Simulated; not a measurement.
# Photoemission of a BP sheet with a substitutional Ni in every 14 sites, part 4 of 5

What would XPS and angle-resolved spectra of a BP sheet with a substitutional Ni in every 14 sites look like?

DFT, PBE, plane-wave PAW, default files, scalar-relativistic (the session's first sound run).

So far, work function, upper face (eV): step 3 (relaxing the atoms) 4.98.

In doubt: the core-hole state may not be the lowest (step 5), which bears on core levels.

### Step 4. Bands, DOS and potential (continued)

Window up to 5.2 eV. Shell moments, by row:

| element | shell | occupied states an atom | centre of occupied part (eV) | rms width of occupied part (eV) | centre up to the window's top (eV) | rms width up to the window's top (eV) |
| --- | --- | --- | --- | --- | --- | --- |
| Ni | 4s | 0.6172 | -5.916 | 3.757 | -1.107 | 5.301 |
| Ni | 4p* | 0.8047 | -4.088 | 3.219 | 3.39 | 2.804 |
| Ni | 3d | 8.833 | -2.317 | 1.384 | -2.006 | 1.673 |
| P | 3s | 1.179 | -10.48 | 2.781 | -7.526 | 6.321 |
| P | 3p | 3.292 | -3.957 | 2.644 | -2.429 | 3.724 |
| B | 2s | 0.8972 | -9.12 | 3.21 | -6.008 | 6.247 |
| B | 2p | 2.653 | -5.07 | 3.465 | -2.404 | 4.782 |

Recipe: projected DOS times atomic cross section and asymmetry factor (linear light, 0° from the polarisation), occupied states only, Fermi edge at 77 K, a Lorentzian width of 0.05 eV growing by 0.05 eV per eV of binding energy, and a resolution of 0.6 eV. Each atom is damped by exp[−depth/(λ cos θ)], θ = 45° from the normal, λ from the universal curve. Curves are cut 10 eV under the photon energy, above any shell that the free atom's threshold puts out of reach, or at the lower edge of the window: 11.2 eV at 21.2 eV, 15.3 eV at 60 eV, 15.3 eV at 150 eV, 15.3 eV at 1486.7 eV and 15.3 eV at 5414.7 eV. A star in tables and legends marks shells that hold the states left over by the projection (1.2 % of the filled ones), a stand-in for orbitals that the files don't project on. Matrix elements of the solid and inelastic losses aren't modelled, nor non-dipole terms, which matter above 3 keV.

How the area divides among the shells (%):

| shell | 21.2 eV | 60 eV | 150 eV | 1486.7 eV | 5414.7 eV |
| --- | --- | --- | --- | --- | --- |
| Ni 4s | 0.1 | 0.3 | 0.2 | 1.7 | 4.6 |
| Ni 3d | 5.1 | 46.2 | 64.1 | 30.0 | 6.2 |
| P 3s | 1.0 | 10.7 | 8.7 | 44.2 | 77.3 |
| P 3p | 24.8 | 20.5 | 20.3 | 18.1 | 7.1 |
| B 2s | 8.2 | 10.8 | 5.0 | 5.4 | 4.5 |
| B 2p | 60.5 | 11.4 | 1.6 | 0.1 | 0.0 |

Cross sections used, in Mb an electron:

| shell | 21.2 eV | 60 eV | 150 eV | 1486.7 eV | 5414.7 eV |
| --- | --- | --- | --- | --- | --- |
| Ni 4s | 0.034 | 0.043 | 0.015 | 3.6e-4 | 2.4e-5 |
| Ni 3d | 0.56 | 1.1 | 0.45 | 6.8e-4 | 4.5e-6 |
| P 3s | 0.075 | 0.18 | 0.054 | 7.5e-4 | 3.1e-5 |
| P 3p | 0.40 | 0.17 | 0.052 | 1.6e-4 | 2.0e-6 |
| B 2s | 0.80 | 0.29 | 0.050 | 1.4e-4 | 2.8e-6 |
| B 2p | 1.6 | 0.12 | 0.0076 | 2.4e-6 | 1.4e-8 |

The largest force component on a free atom is 0.028 eV/Å, so the atoms are at rest for these settings too. At the Fermi level the DOS is 3.87 states/eV a cell, and on the broadened curves P 3p holds 47 % of the total there.

### Step 5. Core holes

XPS shifts tell sites apart. Each chosen atom gets a core hole in a self-consistent pass of its own.

Input file input.yaml:

```yaml
crystal:
  lattice:
    - [8.025, 2.7799415461, 0.0]
    - [-6.42, 5.5598830923, 0.0]
    - [0.0, 0.0, 14.6267906313]
  atoms:
    - { symbol: Ni_h, position: [0.4760739666, 0.0955226049, 0.5565820322], spin: 1.0 }
    - { symbol: P, position: [0.380004581, 0.4732197103, 0.4677174775] }
    - { symbol: P, position: [0.0985459636, 0.6223374892, 0.4665679946] }
    - { symbol: B, position: [0.336099652, 0.665249268, 0.4730014498] }
    - { symbol: P, position: [0.6777218279, 0.3488210979, 0.5058494657], spin: 0.3 }
    - { symbol: B, position: [0.0462919025, 0.8111629971, 0.4726956525] }
    - { symbol: B_h, position: [0.7606900316, 0.9511464707, 0.4724745639] }
    - { symbol: P, position: [0.2228757523, 0.0437837893, 0.5056782474], spin: 0.3 }
    - { symbol: P_h, position: [0.809104192, 0.7622968011, 0.4551281567] }
    - { symbol: B_h, position: [0.6209503878, 0.5251741587, 0.4729548623] }
    - { symbol: B, position: [0.1853540128, 0.2357164576, 0.4740972557] }
    - { symbol: B, position: [0.906817331, 0.3867436802, 0.4737060709] }
    - { symbol: P, position: [0.9497672272, 0.1920414383, 0.4672509651] }
    - { symbol: P_h, position: [0.5273319028, 0.8953193618, 0.5034553909], spin: 0.3 }
magnetization:
  spin_polarized: true
kpoints:
  mp_grid: { grid: [6, 6, 1] }
scf:
  occupations: { method: fermi_dirac, width: 0.03 }
  n_extra_bands: 12
hamiltonian:
  xc: pbe
  pseudopotentials: { kind: paw }
output:
  forces: true
  write_potential: true
  volumetric_format: []
  core_levels:
    shells: { Ni_h: "2p", B_h: "1s", P_h: "2p" }
    counted_from: fermi_level
efield:
  axis: 3
  dipole_correction: true
```

The run is started by

```bash
> dft run input.yaml --threads 4 --pin off --max-ram 12288MiB --backend cpu --events-out ev --progress --plain --runs-dir out
```

Numbers of over 12 decimals in the logs are rounded to 6 here.

The program printed:

```text
[...]
Crystal: 14 atoms, lattice volume = 913.667 Å³
Basis set: ecut = 420 eV, 17899 PW (Γ), exchange–correlation on 120×120×200 points (8 copies of the dense FFT grid, shifted against one another)
Bands: 48, of which v1, the nominal top of the filled ones, is band 36 counted from 1 (35 counted from 0)
Symmetry: 1 space group operations
k-points: 20 of 36 (time reversal used)
[...]
Starting moments: Σ|m| = 1.9 μB on 4 of 14 sites
[...]
SCF iter   1: F=—  HF=-12069.389865 eV  |F-HF|=—  |Δ(HF+E_count)|=         —  Δρ=3.23e-2 (↑2.00e-2 ↓3.23e-2)  dr2=2.51e1  dr2_m=9.08e-1  M=0.844 μB ∫|m|=0.858 μB  β_m=0.30  ethr=3.10e-3  p=0.000 e·Å  D=1.33e-7 V/Å  ΔV_dip=-0.00 eV  dr2_dipole=2.22e-2  V_vac-E_F(+/−)=7.46/7.46 eV  ⟨swp⟩=10.3  Hψ=11441  notcnv=0
[...]
SCF iter   7: F=—  HF=-12063.111039 eV  |F-HF|=—  |Δ(HF+E_count)|=   1.54e-2  Δρ=9.96e-4 (↑9.96e-4 ↓7.10e-4)  dr2=3.39e-3  dr2_m=5.36e-3  M=0.999 μB ∫|m|=1.143 μB  β_m=1.20  ethr=1.50e-5  p=0.047 e·Å  D=9.33e-3 V/Å  ΔV_dip=-0.14 eV  dr2_dipole=8.64e-6  V_vac-E_F(+/−)=4.98/5.12 eV  ⟨swp⟩=3.0  Hψ=2970  notcnv=0  defer=232
[...]
spin-set hold released at iteration 7 (site moments contracting): the magnetisation degrees of freedom join the quasi-Newton model from the next iteration; the mixer history was flushed
SCF iter   8: F=—  HF=-12063.115620 eV  |F-HF|=—  |Δ(HF+E_count)|=   4.58e-3  Δρ=5.36e-4 (↑5.36e-4 ↓3.34e-4)  dr2=5.74e-3  dr2_m=2.44e-4  M=1.000 μB ∫|m|=1.210 μB  β_m=1.20  ethr=4.78e-6  p=0.049 e·Å  D=9.67e-3 V/Å  ΔV_dip=-0.14 eV  dr2_dipole=5.13e-5  V_vac-E_F(+/−)=4.99/5.13 eV  ⟨swp⟩=2.0  Hψ=3365  notcnv=0  defer=232  κ⁻¹=1.0e0(r=1)
density mixer auto → broyden: no gap read (density of states about μ 0.64 of a free-electron gas's, 98 screened modes)
SCF iter   9: F=—  HF=-12063.116906 eV  |F-HF|=—  |Δ(HF+E_count)|=   1.29e-3  Δρ=6.46e-4 (↑2.61e-4 ↓6.46e-4)  dr2=6.51e-3  dr2_m=4.27e-4  M=1.000 μB ∫|m|=1.230 μB  β_m=1.20  ethr=4.78e-6  p=0.047 e·Å  D=9.28e-3 V/Å  ΔV_dip=-0.14 eV  dr2_dipole=8.03e-5  V_vac-E_F(+/−)=4.98/5.11 eV  ⟨swp⟩=2.0  Hψ=2524  notcnv=0  defer=232  κ⁻¹=1.0e-1(r=2)
[...]
SCF iter  18: F=-12063.118724 eV  HF=-12063.118724 eV  |F-HF|=1.97e-8  |Δ(HF+E_count)|=   1.29e-7  Δρ=6.59e-7 (↑2.18e-7 ↓6.59e-7)  dr2=2.67e-9  dr2_m=1.42e-9  M=1.000 μB ∫|m|=1.273 μB  ethr=1.36e-11  p=0.051 e·Å  D=1.01e-2 V/Å  ΔV_dip=-0.15 eV  dr2_dipole=3.46e-11  V_vac-E_F(+/−)=4.97/5.12 eV  ⟨swp⟩=9.4  Hψ=12038  notcnv=0
SCF 1 converged in 18 iterations: F = -12063.118724 eV  dr2 = 2.67e-9
[...]
── core hole 1/5: 2p of Ni_h 0 ──
── 2p of Ni_h 0: 855.655 eV over the cell without the hole, in 14 iterations ──
── core hole 2/5: 1s of B_h 6 ──
── 1s of B_h 6: 187.120 eV over the cell without the hole, in 14 iterations ──
── core hole 3/5: 2p of P_h 8 ──
── 2p of P_h 8: 128.774 eV over the cell without the hole, in 13 iterations ──
── core hole 4/5: 1s of B_h 9 ──
── 1s of B_h 9: 187.125 eV over the cell without the hole, in 14 iterations ──
── core hole 5/5: 2p of P_h 13 ──
── 2p of P_h 13: 128.257 eV over the cell without the hole, in 15 iterations ──
SCF converged after 18 iterations
Magnetization: 0.9998 μB (35.9999 up, 35.0001 down)
Absolute magnetization: 1.2742 μB (∫|ρ↑−ρ↓|, with the PAW one-centre terms)
[...]
Per-site moments (μB) at R_I (Å): [(0.467771, 0.867678), (-0.00318504, 0.762054), (-0.00317939, 0.761478), (0.017634, 0.762054), (0.020948, 0.763887), (0.024747, 0.763077), (0.023508, 0.762658), (0.019838, 0.763077), (0.00126063, 0.767185), (0.023909, 0.763887), (0.017613, 0.761584), (0.017712, 0.761478), (-0.00325666, 0.761584), (0.020227, 0.762658)]
Free energy (F): -12063.118724 eV
[...]
Internal energy: -12063.110602 eV  (E = F + TS)
E sigma→0 (E₀):  -12063.114663 eV
Entropy (-TS):   -0.008122 eV (-0.580 meV/atom)
Fermi energy:    -2.372069 eV
Dipole field:    D = 0.010059 V/Å  (p = 0.050789 e·Å, saw-weighted, corrected)
Work function:   Φ+ = 4.9686 eV   Φ− = 5.1157 eV
[...]
--- Forces (eV/Å), atoms counted from 1 ---
  atom   1  Ni_h    -0.00035925    -0.00202611    -0.00105354
  atom   2  P        0.00071358     0.00415908    -0.00518333
  atom   3  P       -0.00312882     0.00067015    -0.00219608
  atom   4  B        0.00266833    -0.02781967     0.00331972
  atom   5  P       -0.01601658     0.00513181     0.01002042
  atom   6  B        0.01275641     0.01182414     0.00001918
  atom   7  B_h     -0.00617929    -0.00900448    -0.00499040
  atom   8  P       -0.01106193     0.00000927     0.01076864
  atom   9  P_h     -0.00522992     0.01438259    -0.02386931
  atom  10  B_h      0.00646051    -0.01213546     0.00373705
  atom  11  B       -0.01361252    -0.00282628    -0.00475844
  atom  12  B        0.02207092     0.01168828    -0.00301332
  atom  13  P       -0.00283132     0.00946420    -0.00403982
  atom  14  P_h      0.01375053    -0.00351727     0.02119945
  max |Σ_I F_I| component: 3.98e-5 eV/Å
--- Band table (eV; the first three rows and the last of 40) ---
  k-point 0 ↑: bands = [... 32 lower, -3.6448, -3.6398, -2.8087, -2.4166, -2.3937, 0.1752, 0.2470, 0.2521, ... 8 higher]
  k-point 1 ↑: bands = [... 32 lower, -3.5606, -3.5333, -2.9009, -2.4410, -2.3189, -0.4041, -0.1028, 0.1841, ... 8 higher]
  k-point 2 ↑: bands = [... 32 lower, -3.4097, -3.2541, -2.9368, -2.4748, -2.1826, -0.8687, -0.5096, -0.1384, ... 8 higher]
  k-point 19 ↓: bands = [... 32 lower, -3.2044, -2.9893, -2.7303, -2.1192, -1.9159, -0.9647, -0.6033, -0.2036, ... 8 higher]
--- Core levels from the Fermi level (as output.core_levels.counted_from types it; the mesh's points show a gap at the count of the electrons; a hole's nearest image at 8.5 Å) ---
  atom         alike  shell      binding/eV   shift/eV difference/eV images/eV   SCF
  Ni_h 0           1     2p         855.655     +0.000       855.655         –    14
  B_h 6            1     1s         187.120     +0.000       187.120         –    14
  P_h 8            1     2p         128.774     +0.000       128.774         –    13
  B_h 9            1     1s         187.125     +0.005       187.125         –    14
  P_h 13           1     2p         128.257     -0.517       128.257         –    15
  the dataset of Ni_h with a 2p hole: scattering error 0.002 eV; free atom: scalar-relativistic, large and small components
  the two lines of Ni_h's 2p: 2p1/2 +11.402 eV and 2p3/2 -5.701 eV off its levels, 1 : 2 in strength
  the dataset of B_h with a 1s hole: scattering error 0.000 eV (0.000 eV in the local channel); free atom: scalar-relativistic, large and small components
  the dataset of P_h with a 2p hole: scattering error 0.002 eV (0.000 eV in the local channel); free atom: scalar-relativistic, large and small components
  the two lines of P_h's 2p: 2p1/2 +0.581 eV and 2p3/2 -0.291 eV off its levels, 1 : 2 in strength
  Ni_h 0 2p: stability_check_not_made
  B_h 6 1s: stability_check_not_made
  P_h 8 2p: stability_check_not_made
  B_h 9 1s: stability_check_not_made
  P_h 13 2p: stability_check_not_made
```

Run time: 8.2 min. Hardware: 4 threads of Arm Neoverse V2, shared host; peak memory 2.4 GiB.

This step gave:

| Item | Value |
| --- | --- |
| smearing term TS | 0.008122 eV |

Levels are total-energy differences with one electron taken from the core. The electron goes to the Fermi level, so the difference is a binding energy from E_F. The hole's nearest image is 8.5 Å away.

| atom | region | shell | level (eV) | shift (eV) | potential at nucleus, shift (V) | j lines (eV) | doubts |
| --- | --- | --- | --- | --- | --- | --- | --- |
| Ni1 | centre | 2p | 855.65 | - | +0.00 | 867.06 / 849.95 | stability check not made |
| B7 | next shell | 1s | 187.12 | -0.01 | -0.00 | - | stability check not made |
| P9 | far | 2p | 128.77 | +0.52 | +0.09 | 129.36 / 128.48 | stability check not made |
| B10 | next shell | 1s | 187.13 | +0.00 | +0.00 | - | stability check not made |
| P14 | centre | 2p | 128.26 | +0.00 | +0.00 | 128.84 / 127.97 | stability check not made |

Levels of p, d and f shells are means over their two j lines, weighted by degeneracy; the splitting comes from the atom's own solve. Shifts count from the last listed atom of each element. A higher potential at the nucleus binds core electrons more tightly, so that column is a rough initial-state shift.

The B 1s lines of the listed atoms alone (other atoms of the cell aren't counted), as Gaussians 0.3 eV wide, no depth weighting. The intensity by B 1s level; read off at these points:

| B 1s level (eV) | intensity (%) |
| --- | --- |
| 186.50 | 6.5e-4 |
| 186.60 | 0.0223 |
| 186.70 | 0.410 |
| 186.80 | 4.07 |
| 186.90 | 21.8 |
| 187.00 | 63.0 |
| 187.10 | 98.5 |
| 187.13 | 99.9 |
| 187.20 | 83.2 |
| 187.30 | 38.1 |
| 187.40 | 9.42 |
| 187.50 | 1.26 |
| 187.60 | 0.0913 |
| 187.70 | 0.00357 |

The intensity has structure finer than the step of the table below, so its rows give means over 0.2 eV, whole bins alone (the curve runs from 126 to 131 eV). Peaks (eV: height): 127.97: 98.8, 128.49: 100, 129.35: 49.4.

The P 2p lines of the listed atoms alone (other atoms of the cell aren't counted), as Gaussians 0.3 eV wide, no depth weighting. Intensity against P 2p level; means over each step:

P 2p level (eV), intensity (%) and a bar:
```
    127.2          0 
    127.4          0 
    127.6          3 #
    127.8         45 ###############
    128.0         87 ##############################
    128.2         34 ############
    128.4         76 ##########################
    128.6         74 ##########################
    128.8         50 #################
    129.0         25 #########
    129.2         26 #########
    129.4         43 ###############
    129.6         10 ###
    129.8          0 
    130.0          0
```

The cell carries a net spin moment of 1.00 μB and an absolute one of 1.27 μB.

[end of part 4 of 5]

[Logs are printed without paths, hosts, clocks, repeated set-up lines and the standing remarks that a program may print on its own settings, such as how far it seeks lower states.]

[Hosts, paths, dates, database ids (printed as entryN), source tags and the programs' standing remarks are cut or masked in the printed files.]

[Maps of the electrostatic potential energy from the program leave out the sawtooth potential of an applied field or a dipole correction, so their vacuum need not be flat; work functions include it.]
